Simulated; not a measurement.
# Electroresistance of Re/BeO/Ir

Both polarities of the barrier in Re/BeO/Ir, relaxed and compared. The lower electrode is Re hcp(0001), the upper one Ir fcc(111); the barrier is BeO wurtzite(0001) (whole bilayers). In the first transport cell, after relaxation, the nearest pair of electrode and barrier is Re–O at 2.18 Å, along the normal, at the lower face and Ir–Be at 2.51 Å, along the normal, at the upper one. All share a net of side 2.77 Å, which strains the lower electrode by +0.0 %, the upper one by +1.2 % and the barrier by +2.2 %, against typed lattice constants near PBE's. The first steps treat the bulk electrodes alone.

Method: PBE DFT, plane waves, PAW files, in the first sound run; inputs show where later runs differ.

**1. The starting structure**

Symmetry: P6_3/mmc, No. 194, hexagonal system. The conventional cell has a = 2.770 Å, b = 2.770 Å, c = 4.480 Å, α = 90.00°, β = 90.00°, γ = 120.00°. Nearest to Re lie 12 Re at 2.75 to 2.77 Å.

Structure file:

```cif
data_structure
_symmetry_space_group_name_H-M 'P 1'
_symmetry_Int_Tables_number 1
_cell_length_a 2.7700
_cell_length_b 2.7700
_cell_length_c 4.4800
_cell_angle_alpha 90.000
_cell_angle_beta 90.000
_cell_angle_gamma 120.000
_cell_volume 29.77
loop_
_atom_site_label
_atom_site_type_symbol
_atom_site_fract_x
_atom_site_fract_y
_atom_site_fract_z
_atom_site_occupancy
Re1 Re 0.00000 0.00000 0.00000 1
Re2 Re 0.33333 0.66667 0.50000 1
```

**2. The strained electrode, 2 atoms, electrode Re hcp(0001)**

The electrode is held to the junction's net and relaxed along the normal; its spacing is used for the ideal lead layers.

The input, input.yaml:

```yaml
crystal:
  lattice:
    - [2.77, 0.0, 0.0]
    - [-1.385, 2.3988903685, 0.0]
    - [0.0, 0.0, 4.48]
  atoms:
    - { symbol: Re, position: [0.0, 0.0, 0.0] }
    - { symbol: Re, position: [0.3333333333, 0.6666666667, 0.5] }
kpoints:
  mp_grid: { grid: [18, 18, 7] }
scf:
  occupations: { method: fermi_dirac, width: 0.1 }
  max_iter: 150
hamiltonian:
  xc: pbe
relax:
  f_tol: 0.01
  max_steps: 40
  cell: { fix: [a, b, angles] }
```

Launch:

```console
$ dft run input.yaml --threads 4 --pin off --max-ram 12288MiB --backend cpu --events-out ev --progress --plain --runs-dir out
```

Numbers of over 12 decimals in the logs are rounded to 6 here.

The log of the run:

```text
Engine: dft, aarch64-unknown-linux-gnu
Pseudopotentials: kind: paw
Pseudopotential: Re, paw, valence charge 15, recommended cutoff 420 eV (normal), Re.paw
Functional definition: PBE
  parameter kappa = 0.804
  parameter beta = 0.066725
  exchange = pbe_x(kappa = kappa, mu = beta*pi^2/3)
  correlation = pbe_c(beta = beta)
Crystal: 2 atoms, lattice volume = 29.769 Å³
Basis set: ecut = 420 eV, 579 PW (Γ), exchange–correlation on 40×40×60 points (8 copies of the dense FFT grid, shifted against one another)
Bands: 19, of which v1, the nominal top of the filled ones, is band 15 counted from 1 (14 counted from 0)
Symmetry: 24 space group operations
Space group: P63/mmc (ITA 194), of the structure as read, at distance tolerance 3.1e-5 Å
k-points: 148 of 2268
Non-local potential: Re, projectors of the file, l = 0: 3, l = 1: 2, l = 2: 2, l = 3: 1
PAW form: soft (Blöchl's): semilocal exchange-correlation on the pseudo side does not see the compensation charge
PAW one-centre angular grid: Re, 590 points (default); XC on 64 Gauss nodes
Initial density: superposition of atomic densities (neutral atoms: chi_scale 0, normalization atom), corrected by the library's trained network
Initial wavefunctions: pseudopotential atomic-orbital guess
Functional: x = pbe(κ = 0.804, μ = 0.219515), c = pbe(β = 0.066725)
SCF iter   1: F=—  HF=-21736.176800 eV  |F-HF|=—  |Δ(HF+E_count)|=         —  Δρ=7.70e-3  dr2=5.97e-3  ethr=1.77e-3  ⟨swp⟩=5.1  Hψ=12455  notcnv=0
preconditioner: auto → none  [metal: Δε(μ)=0.006 eV  Ē_g=6.017 eV  σ=0.100 eV  W_gap=0.02  n_scr=8 (ndim 8)  ℏωp=25.5 eV  f_vac=0.000  D(μ)=1.56/eV (n_scr^D=22)  sad-step TF]
SCF iter   2: F=—  HF=-21736.179472 eV  |F-HF|=—  |Δ(HF+E_count)|=   2.67e-3  Δρ=4.61e-3  dr2=2.25e-3  ethr=1.99e-5  ⟨swp⟩=1.5  Hψ=4338  notcnv=0
SCF iter   3: F=—  HF=-21736.180614 eV  |F-HF|=—  |Δ(HF+E_count)|=   1.14e-3  Δρ=2.43e-4  dr2=5.83e-6  ethr=7.51e-6  ⟨swp⟩=2.3  Hψ=3749  notcnv=0
SCF iter   4: F=—  HF=-21736.180648 eV  |F-HF|=—  |Δ(HF+E_count)|=   3.36e-5  Δρ=5.53e-5  dr2=4.75e-7  ethr=1.94e-8  ⟨swp⟩=2.0  Hψ=4720  notcnv=0
iter 5 did not close the SCF: its close was put off for the readings that it lacked (scf_convergence_deferred on its scf_iter line)
SCF iter   5: F=-21736.180648 eV  HF=-21736.180648 eV  |F-HF|=4.71e-9  |Δ(HF+E_count)|=   5.63e-8  Δρ=1.04e-5  dr2=1.74e-8  ethr=1.58e-9  ⟨swp⟩=3.0  Hψ=5244  notcnv=0
SCF iter   6: F=-21736.180648 eV  HF=-21736.180648 eV  |F-HF|=4.37e-11  |Δ(HF+E_count)|=  8.73e-10  Δρ=2.99e-6  dr2=7.65e-10  ethr=5.79e-11  ⟨swp⟩=2.0  Hψ=9247  notcnv=0
SCF 1 converged in 6 iterations: F = -21736.180648 eV  dr2 = 7.65e-10
  greatest PAW one-centre occupation: 1.000 electrons in one spin orbital (limit 2), on the Re atom at site 1 (counted from 0), in its partial waves of l = 0
relax step   1: F+E_penalty+E_count = -21736.18064752 eV  Δ(F+E_penalty+E_count) = +0.000e0 eV  max|allowed force component| = 7.401e-17 eV/Å  Δτ_max = 0.0000 Å  P = +1.750 GPa  Ω = 29.769 Å³  fix = [a, b, alpha, beta, gamma]  reactions: a +2.103, b +2.103 GPa  (6 SCF iters, dr2 threshold 1.00e-7 eV, accepted)
Crystal: 2 atoms, lattice volume = 29.900 Å³
Initial density: handed on by an earlier stage of this run
Initial wavefunctions: those handed on with the density
iter 1 solved again at ethr=2.77e-7 eV; its pass at ethr=3.10e-3 eV (dr2=8.31e-5 eV) is discarded
SCF iter   1: F=—  HF=-21736.180188 eV  |F-HF|=—  |Δ(HF+E_count)|=         —  Δρ=7.93e-4  dr2=1.39e-4  ethr=2.77e-7  ⟨swp⟩=2.8  Hψ=15192  notcnv=0
preconditioner: auto → none  [metal: Δε(μ)=0.018 eV  Ē_g=5.995 eV  σ=0.100 eV  W_gap=0.05  n_scr=8 (ndim 8)  ℏωp=25.4 eV  f_vac=0.000  D(μ)=1.56/eV (n_scr^D=22)]
SCF iter   2: F=—  HF=-21736.180168 eV  |F-HF|=—  |Δ(HF+E_count)|=   2.00e-5  Δρ=2.44e-4  dr2=7.37e-6  ethr=2.77e-7  ⟨swp⟩=2.4  Hψ=4409  notcnv=0
SCF iter   3: F=—  HF=-21736.180167 eV  |F-HF|=—  |Δ(HF+E_count)|=   9.36e-7  Δρ=6.91e-5  dr2=3.75e-7  ethr=2.46e-8  ⟨swp⟩=2.2  Hψ=3453  notcnv=0
iter 4 did not close the SCF: its close was put off for the readings that it lacked (scf_convergence_deferred on its scf_iter line)
SCF iter   4: F=-21736.180167 eV  HF=-21736.180167 eV  |F-HF|=8.62e-10  |Δ(HF+E_count)|=   1.03e-7  Δρ=2.88e-6  dr2=1.74e-9  ethr=1.25e-9  ⟨swp⟩=1.2  Hψ=2913  notcnv=0
iter 5 did not close the SCF: its close was put off for the readings that it lacked (scf_convergence_deferred on its scf_iter line)
SCF iter   5: F=-21736.180167 eV  HF=-21736.180167 eV  |F-HF|=1.82e-11  |Δ(HF+E_count)|=  8.99e-10  Δρ=4.90e-7  dr2=3.30e-11  ethr=5.81e-12  ⟨swp⟩=2.4  Hψ=5041  notcnv=0
SCF iter   6: F=-21736.180167 eV  HF=-21736.180167 eV  |F-HF|=7.28e-12  |Δ(HF+E_count)|=  1.09e-11  Δρ=1.17e-7  dr2=1.07e-12  ethr=1.00e-12  ⟨swp⟩=1.0  Hψ=6216  notcnv=0
SCF 2 converged in 6 iterations: F = -21736.180167 eV  dr2 = 1.07e-12
relax step   2: F+E_penalty+E_count = -21736.18016723 eV  Δ(F+E_penalty+E_count) = +4.803e-4 eV  max|allowed force component| = 8.558e-17 eV/Å  Δτ_max = 0.0000 Å  P = +0.141 GPa  Ω = 29.900 Å³  energy of the carried Pulay correction = -1.372e-4 eV  fix = [a, b, alpha, beta, gamma]  (6 SCF iters, dr2 threshold 2.00e-7 eV, rejected (line search))
Crystal: 2 atoms, lattice volume = 29.816 Å³
iter 1 solved again at ethr=1.08e-7 eV; its pass at ethr=3.10e-3 eV (dr2=3.25e-5 eV) is discarded
SCF iter   1: F=—  HF=-21736.180738 eV  |F-HF|=—  |Δ(HF+E_count)|=         —  Δρ=5.07e-4  dr2=5.68e-5  ethr=1.08e-7  ⟨swp⟩=2.9  Hψ=15073  notcnv=0
preconditioner: auto → none  [metal: Δε(μ)=0.015 eV  Ē_g=6.015 eV  σ=0.100 eV  W_gap=0.04  n_scr=8 (ndim 8)  ℏωp=25.4 eV  f_vac=0.000  D(μ)=1.56/eV (n_scr^D=22)]
SCF iter   2: F=—  HF=-21736.180750 eV  |F-HF|=—  |Δ(HF+E_count)|=   1.25e-5  Δρ=1.58e-4  dr2=3.05e-6  ethr=1.08e-7  ⟨swp⟩=2.4  Hψ=4445  notcnv=0
SCF iter   3: F=—  HF=-21736.180749 eV  |F-HF|=—  |Δ(HF+E_count)|=   7.47e-7  Δρ=4.43e-5  dr2=1.53e-7  ethr=1.02e-8  ⟨swp⟩=2.2  Hψ=3486  notcnv=0
SCF iter   4: F=—  HF=-21736.180749 eV  |F-HF|=—  |Δ(HF+E_count)|=   4.18e-8  Δρ=1.55e-6  dr2=4.47e-10  ethr=5.10e-10  ⟨swp⟩=1.2  Hψ=2877  notcnv=0
iter 5 did not close the SCF: its close was put off for the readings that it lacked (scf_convergence_deferred on its scf_iter line)
SCF iter   5: F=-21736.180749 eV  HF=-21736.180749 eV  |F-HF|=3.64e-12  |Δ(HF+E_count)|=  1.96e-10  Δρ=2.76e-7  dr2=1.01e-11  ethr=1.49e-12  ⟨swp⟩=2.4  Hψ=5033  notcnv=0
SCF iter   6: F=-21736.180749 eV  HF=-21736.180749 eV  |F-HF|=3.64e-12  |Δ(HF+E_count)|=  3.64e-12  Δρ=6.55e-8  dr2=3.70e-13  ethr=1.00e-12  ⟨swp⟩=4.0  Hψ=11780  notcnv=0
SCF 3 converged in 6 iterations: F = -21736.180749 eV  dr2 = 3.70e-13
relax step   3: F+E_penalty+E_count = -21736.18074929 eV  Δ(F+E_penalty+E_count) = -1.018e-4 eV  max|allowed force component| = 1.295e-16 eV/Å  Δτ_max = 0.0000 Å  P = +1.168 GPa  Ω = 29.816 Å³  energy of the carried Pulay correction = -4.921e-5 eV  fix = [a, b, alpha, beta, gamma]  reactions: a +1.757, b +1.757 GPa  (6 SCF iters, accepted)
Initial wavefunctions: pseudopotential atomic-orbital guess (no wavefunctions were taken with the density)
iter 1 solved again at ethr=1.51e-8 eV; its pass at ethr=3.10e-3 eV (dr2=4.53e-6 eV) is discarded
SCF iter   1: F=—  HF=-21736.180770 eV  |F-HF|=—  |Δ(HF+E_count)|=         —  Δρ=8.16e-6  dr2=2.74e-9  ethr=1.51e-8  ⟨swp⟩=3.6  Hψ=20050  notcnv=0
preconditioner: auto → none  [metal: Δε(μ)=0.014 eV  Ē_g=6.015 eV  σ=0.100 eV  W_gap=0.04  n_scr=8 (ndim 8)  ℏωp=25.4 eV  f_vac=0.000  D(μ)=1.56/eV (n_scr^D=22)]
SCF iter   2: F=—  HF=-21736.180802 eV  |F-HF|=—  |Δ(HF+E_count)|=   3.19e-5  Δρ=4.08e-6  dr2=6.10e-10  ethr=9.15e-12  ⟨swp⟩=2.5  Hψ=5199  notcnv=0
SCF iter   3: F=—  HF=-21736.180802 eV  |F-HF|=—  |Δ(HF+E_count)|=  3.13e-10  Δρ=5.70e-7  dr2=3.31e-11  ethr=2.03e-12  ⟨swp⟩=2.0  Hψ=4963  notcnv=0
iter 4 did not close the SCF: its close was put off for the readings that it lacked (scf_convergence_deferred on its scf_iter line)
SCF iter   4: F=-21736.180802 eV  HF=-21736.180802 eV  |F-HF|=7.28e-12  |Δ(HF+E_count)|=  1.09e-11  Δρ=1.37e-7  dr2=1.90e-12  ethr=1.00e-12  ⟨swp⟩=1.0  Hψ=2812  notcnv=0
iter 5 did not close the SCF: its close was put off for the readings that it lacked (scf_convergence_deferred on its scf_iter line)
SCF iter   5: F=-21736.180802 eV  HF=-21736.180802 eV  |F-HF|=1.82e-11  |Δ(HF+E_count)|=  7.28e-12  Δρ=2.47e-8  dr2=6.88e-14  ethr=1.00e-12  ⟨swp⟩=1.0  Hψ=2812  notcnv=0
iter 6 did not close the SCF: its close was put off for the readings that it lacked (scf_convergence_deferred on its scf_iter line)
SCF iter   6: F=-21736.180802 eV  HF=-21736.180802 eV  |F-HF|=7.28e-12  |Δ(HF+E_count)|=  7.28e-12  Δρ=6.82e-9  dr2=6.00e-15  ethr=1.00e-12  ⟨swp⟩=1.0  Hψ=2812  notcnv=0
iter 7 did not close the SCF: its close was put off for the readings that it lacked (scf_convergence_deferred on its scf_iter line)
SCF iter   7: F=-21736.180802 eV  HF=-21736.180802 eV  |F-HF|=3.64e-12  |Δ(HF+E_count)|=  3.64e-12  Δρ=2.58e-9  dr2=8.16e-16  ethr=1.00e-12  ⟨swp⟩=1.0  Hψ=2812  notcnv=0
SCF iter   8: F=-21736.180802 eV  HF=-21736.180802 eV  |F-HF|=2.18e-11  |Δ(HF+E_count)|=  1.46e-11  Δρ=1.73e-10  dr2=8.85e-18  ethr=1.00e-12  ⟨swp⟩=1.7  Hψ=6477  notcnv=0
SCF 4 converged in 8 iterations: F = -21736.180802 eV  dr2 = 8.85e-18
relax step   4: F+E_penalty+E_count = -21736.18080220 eV  Δ(F+E_penalty+E_count) = -5.291e-5 eV  max|allowed force component| = 1.110e-16 eV/Å  Δτ_max = 0.0000 Å  P = +1.168 GPa  Ω = 29.816 Å³  fix = [a, b, alpha, beta, gamma]  reactions: a +1.756, b +1.756 GPa  stress off target by 9.14e-3 GPa on what of the cell is left free  SCF on the basis re-selected at this cell (its energy is not comparable with the rows above)  (8 SCF iters)
basis re-selected at this cell: Δ(F+E_penalty+E_count) = -5.291e-5 eV, ΔP = -0.000 GPa vs the last step (what re-selecting the basis moved, of the pressure what is left beyond the Pulay correction that the steps carried, after the strain that the cell walked since its last selection, with what the two solves' SCF thresholds leave and, on support functions, any second-order correction that the steps lacked; it is no m [...]
SCF converged after 8 iterations
Free energy (F): -21736.180802 eV
Harris-Foulkes:  -21736.180802 eV  (|F-HF|=2.18e-11)
Internal energy: -21736.128209 eV  (E = F + TS)
E sigma→0 (E₀):  -21736.154505 eV
Entropy (-TS):   -0.052594 eV (-26.297 meV/atom)
Fermi energy:    23.631231 eV
--- Per-component energies (eV) ---
  E_band       = -153.310869
  E_kinetic    = 1081.512001
  E_local      = -1536.676083  (includes V_loc(G=0)·N_el)
  E_nonlocal   = 96.840931
  E_hartree    = 549.900726
  E_xc         = -807.844314
  E_vxc        = -608.014526  (∫ρ·V_xc dr)
  E_paw        = -17317.871474  (= ΣΔE_a)
  E_vpaw       = -286.774493  (= ΣTr[D̂ρ^β])
  E_aug_tail   = -0.000152  (compensation charges beyond the density's cutoff)
  E_ewald      = -3801.989844
  E_smearing   = -0.052594  (= −TS)
  E_closure    = 0.000000  (closes the sum)
  Σ components = -21736.180802   (vs F -21736.180802, Δ=0.00e0)
--- Forces (eV/Å), atoms counted from 1 ---
  atom   1  Re    -0.00000000     0.00000000     0.00000000
  atom   2  Re    -0.00000000    -0.00000000     0.00000000
  max |Σ_I F_I| component: 1.85e-17 eV/Å
--- Stress (GPa, compression-positive) ---
        1.756074       0.000000       0.000000
       -0.000000       1.756074       0.000000
        0.000000       0.000000      -0.009140
  P = ⅓ Tr σ = 1.1677 GPa (11.677 kbar)
--- Relaxed structure (3 steps of the walk, 2 accepted, 1 SCFs on fresh bases) ---
  F+E_penalty+E_count = -21736.18080220 eV   max|allowed force component| = 1.110e-16 eV/Å   (the final SCF, on the basis selected at the relaxed cell)
  cell:  # Å, volume = 29.8161 Å³
    - [2.770000, 0, 0.0]
    - [-1.385000, 2.398890, 0.0]
    - [0.0, 0.0, 4.487046]
  atoms:
    - { symbol: Re, position: [9.251858539620023e-18, -5.08852219630634e-17, 0.0] }
    - { symbol: Re, position: [0.333333, 0.666667, 0.500000] }
```

It took 4.8 s on 4 threads of Arm Neoverse V1, shared host; peak memory 0.37 GiB.

Step by step:

| step | energy less that of the first step (eV) | largest force component (eV/Å) | pressure (GPa) | volume (Å³) |
| --- | --- | --- | --- | --- |
| 1 | 0.0000 | 0.0000 | 1.75 | 29.77 |
| 2 | 0.0005 | 0.0000 | 0.14 | 29.90 |
| 3 | -0.0001 | 0.0000 | 1.17 | 29.82 |
| 4* | -0.0002 | 0.0000 | 1.17 | 29.82 |

Relaxation steps marked * repeat the geometry before them on a plane-wave basis chosen anew for their cell, so energy and pressure can jump there. Relaxation step 2 was tried and not accepted.

Forces are held to the 24 operations that the run works with; a distortion that breaks them can't arise in this run.

| conventional cell, symmetrised | before | after | change |
| --- | --- | --- | --- |
| a (Å) | 2.770 | 2.770 | +0.0 % |
| b (Å) | 2.770 | 2.770 | +0.0 % |
| c (Å) | 4.480 | 4.487 | +0.2 % |
| volume (Å³/atom) | 14.88 | 14.91 | +0.2 % |

The relaxed structure:

```
Re
1.0
     2.77000    0.00000    0.00000
    -1.38500    2.39889    0.00000
     0.00000    0.00000    4.48705
Re
2
Direct
  0.00000 0.00000 0.00000
  0.33333 0.66667 0.50000
```

Numbers from this step:

```
free energy  : -21736.1808 eV
Fermi energy : 23.63 eV
pressure     : 1.168 GPa
```

**3. The strained electrode, 3 atoms, electrode Ir fcc(111)**

System of this step: Ir. Symmetry: R-3m, No. 166, trigonal system. Conventional cell: a = 2.770 Å, b = 2.770 Å, c = 6.646 Å, α = 90.00°, β = 90.00°, γ = 120.00°. Nearest to Ir lie 12 Ir at 2.73 to 2.77 Å.

The electrode is held to the junction's net and relaxed along the normal; its spacing is used for the ideal lead layers.

input.yaml, the sections that differ from step 2:

```yaml
crystal:
  lattice:
    - [2.77, 0.0, 0.0]
    - [-1.385, 2.3988903685, 0.0]
    - [0.0, 0.0, 6.6456016517]
  atoms:
    - { symbol: Ir, position: [0.0, 0.0, 0.0] }
    - { symbol: Ir, position: [0.3333333333, 0.6666666667, 0.3333333333] }
    - { symbol: Ir, position: [0.6666666667, 0.3333333333, 0.6666666667] }
kpoints:
  mp_grid: { grid: [18, 18, 5] }
# scf, hamiltonian, relax: as in step 2
```

The log of the run:

```text
[...]
Crystal: 3 atoms, lattice volume = 44.160 Å³
Basis set: ecut = 420 eV, 863 PW (Γ), exchange–correlation on 40×40×90 points (8 copies of the dense FFT grid, shifted against one another)
Bands: 31, of which v1, the nominal top of the filled ones, is band 26 counted from 1 (25 counted from 0)
Symmetry: 36 space group operations
[...]
k-points: 165 of 1620
[...]
SCF iter   1: F=—  HF=-35805.941650 eV  |F-HF|=—  |Δ(HF+E_count)|=         —  Δρ=4.00e-3  dr2=9.70e-4  ethr=1.77e-3  ⟨swp⟩=4.9  Hψ=16995  notcnv=0
[...]
SCF iter   6: F=-35805.946803 eV  HF=-35805.946803 eV  |F-HF|=2.33e-10  |Δ(HF+E_count)|=   8.29e-9  Δρ=1.87e-6  dr2=1.16e-9  ethr=6.40e-11  ⟨swp⟩=2.1  Hψ=15325  notcnv=0
SCF 1 converged in 6 iterations: F = -35805.946803 eV  dr2 = 1.16e-9
[...]
relax step   1: F+E_penalty+E_count = -35805.94680318 eV  Δ(F+E_penalty+E_count) = +0.000e0 eV  max|allowed force component| = 1.086e-27 eV/Å  Δτ_max = 0.0000 Å  P = -4.627 GPa  Ω = 44.160 Å³  fix = [a, b, alpha, beta, gamma]  reactions: a -8.034, b -8.034 GPa  (6 SCF iters, dr2 threshold 1.00e-7 eV, accepted)
Crystal: 3 atoms, lattice volume = 44.547 Å³
[...]
SCF iter   6: F=-35805.944797 eV  HF=-35805.944797 eV  |F-HF|=7.28e-12  |Δ(HF+E_count)|=  8.00e-11  Δρ=1.50e-7  dr2=6.98e-12  ethr=1.00e-12  ⟨swp⟩=1.0  Hψ=13281  notcnv=0
SCF 2 converged in 6 iterations: F = -35805.944797 eV  dr2 = 6.98e-12
relax step   2: F+E_penalty+E_count = -35805.94479684 eV  Δ(F+E_penalty+E_count) = +2.006e-3 eV  max|allowed force component| = 1.894e-27 eV/Å  Δτ_max = 0.0000 Å  P = -7.509 GPa  Ω = 44.547 Å³  energy of the carried Pulay correction = -1.918e-4 eV  fix = [a, b, alpha, beta, gamma]  (6 SCF iters, dr2 threshold 3.00e-7 eV, rejected (line search))
Crystal: 3 atoms, lattice volume = 44.306 Å³
[...]
SCF iter   6: F=-35805.947700 eV  HF=-35805.947700 eV  |F-HF|=3.64e-11  |Δ(HF+E_count)|=  2.18e-11  Δρ=1.03e-7  dr2=2.94e-12  ethr=1.00e-12  ⟨swp⟩=5.0  Hψ=21231  notcnv=0
SCF 3 converged in 6 iterations: F = -35805.947700 eV  dr2 = 2.94e-12
relax step   3: F+E_penalty+E_count = -35805.94770036 eV  Δ(F+E_penalty+E_count) = -8.972e-4 eV  max|allowed force component| = 9.774e-29 eV/Å  Δτ_max = 0.0000 Å  P = -5.741 GPa  Ω = 44.306 Å³  energy of the carried Pulay correction = -7.251e-5 eV  fix = [a, b, alpha, beta, gamma]  reactions: a -8.585, b -8.585 GPa  (6 SCF iters, accepted)
[...]
relax step   4: F+E_penalty+E_count = -35805.94770262 eV  Δ(F+E_penalty+E_count) = -2.256e-6 eV  max|allowed force component| = 4.941e-28 eV/Å  Δτ_max = 0.0000 Å  P = -5.715 GPa  Ω = 44.302 Å³  energy of the carried Pulay correction = -7.082e-5 eV  fix = [a, b, alpha, beta, gamma]  reactions: a -8.572, b -8.572 GPa  (6 SCF iters, dr2 threshold 6.84e-9 eV, accepted)
[...]
SCF iter   7: F=-35805.947771 eV  HF=-35805.947771 eV  |F-HF|=7.28e-12  |Δ(HF+E_count)|=  2.18e-11  Δρ=1.32e-9  dr2=7.86e-16  ethr=1.00e-12  ⟨swp⟩=2.0  Hψ=13299  notcnv=0
SCF 5 converged in 7 iterations: F = -35805.947771 eV  dr2 = 7.86e-16
relax step   5: F+E_penalty+E_count = -35805.94777089 eV  Δ(F+E_penalty+E_count) = -6.827e-5 eV  max|allowed force component| = 5.756e-29 eV/Å  Δτ_max = 0.0000 Å  P = -5.718 GPa  Ω = 44.302 Å³  fix = [a, b, alpha, beta, gamma]  reactions: a -8.574, b -8.574 GPa  stress off target by 5.65e-3 GPa on what of the cell is left free  SCF on the basis re-selected at this cell (its energy is not comparable with the rows above)  (7 SCF iters)
[...]
SCF converged after 7 iterations
Free energy (F): -35805.947771 eV
[...]
Internal energy: -35805.850378 eV  (E = F + TS)
E sigma→0 (E₀):  -35805.899074 eV
Entropy (-TS):   -0.097393 eV (-32.464 meV/atom)
Fermi energy:    24.450833 eV
[...]
--- Stress (GPa, compression-positive) ---
       -8.574048      -0.000000      -0.000000
       -0.000000      -8.574048       0.000000
       -0.000000      -0.000000      -0.005651
  P = ⅓ Tr σ = -5.7179 GPa (-57.179 kbar)
--- Relaxed structure (4 steps of the walk, 3 accepted, 1 SCFs on fresh bases) ---
[...]
cell:  # Å, volume = 44.3023 Å³
    - [2.770000, 0, 0]
    - [-1.385000, 2.398890, 0]
    - [0, 0, 6.667084]
  atoms:
    - { symbol: Ir, position: [0, 0, 0] }
    - { symbol: Ir, position: [0.333333, 0.666667, 0.333333] }
    - { symbol: Ir, position: [0.666667, 0.333333, 0.666667] }
```

Wall time 13 s (4 threads); peak memory 0.46 GiB; 50 s of CPU time.

Step by step:

| step | energy less that of the first step (eV) | largest force component (eV/Å) | pressure (GPa) | volume (Å³) |
| --- | --- | --- | --- | --- |
| 1 | 0.0000 | 0.0000 | -4.63 | 44.16 |
| 2 | 0.0020 | 0.0000 | -7.51 | 44.55 |
| 3 | -0.0009 | 0.0000 | -5.74 | 44.31 |
| 4 | -0.0009 | 0.0000 | -5.72 | 44.30 |
| 5* | -0.0010 | 0.0000 | -5.72 | 44.30 |

Relaxation steps marked * repeat the geometry before them on a plane-wave basis chosen anew for their cell, so energy and pressure can jump there. Relaxation step 2 was tried and not accepted.

Forces are held to the 36 operations that the run works with; a distortion that breaks them can't arise in this run.

| conventional cell, symmetrised | before | after | change |
| --- | --- | --- | --- |
| a (Å) | 2.770 | 2.770 | +0.0 % |
| b (Å) | 2.770 | 2.770 | +0.0 % |
| c (Å) | 6.646 | 6.667 | +0.3 % |
| volume (Å³/atom) | 14.72 | 14.77 | +0.3 % |

The relaxed structure:

```
Ir
1.0
     2.77000    0.00000    0.00000
    -1.38500    2.39889    0.00000
     0.00000    0.00000    6.66708
Ir
3
Direct
  0.00000 0.00000 0.00000
  0.33333 0.66667 0.33333
  0.66667 0.33333 0.66667
```

This step gave:

```yaml
free_energy: -35805.9478 eV
fermi_energy: 24.45 eV
pressure: -5.718 GPa
```

[end of part 1 of 6]

[Logs are printed without paths, hosts, clocks, repeated set-up lines and the standing remarks that a program may print on its own settings, such as how far it seeks lower states.]

[Hosts, paths, dates, database ids (printed as entryN), source tags and the programs' standing remarks are cut or masked in the printed files.]
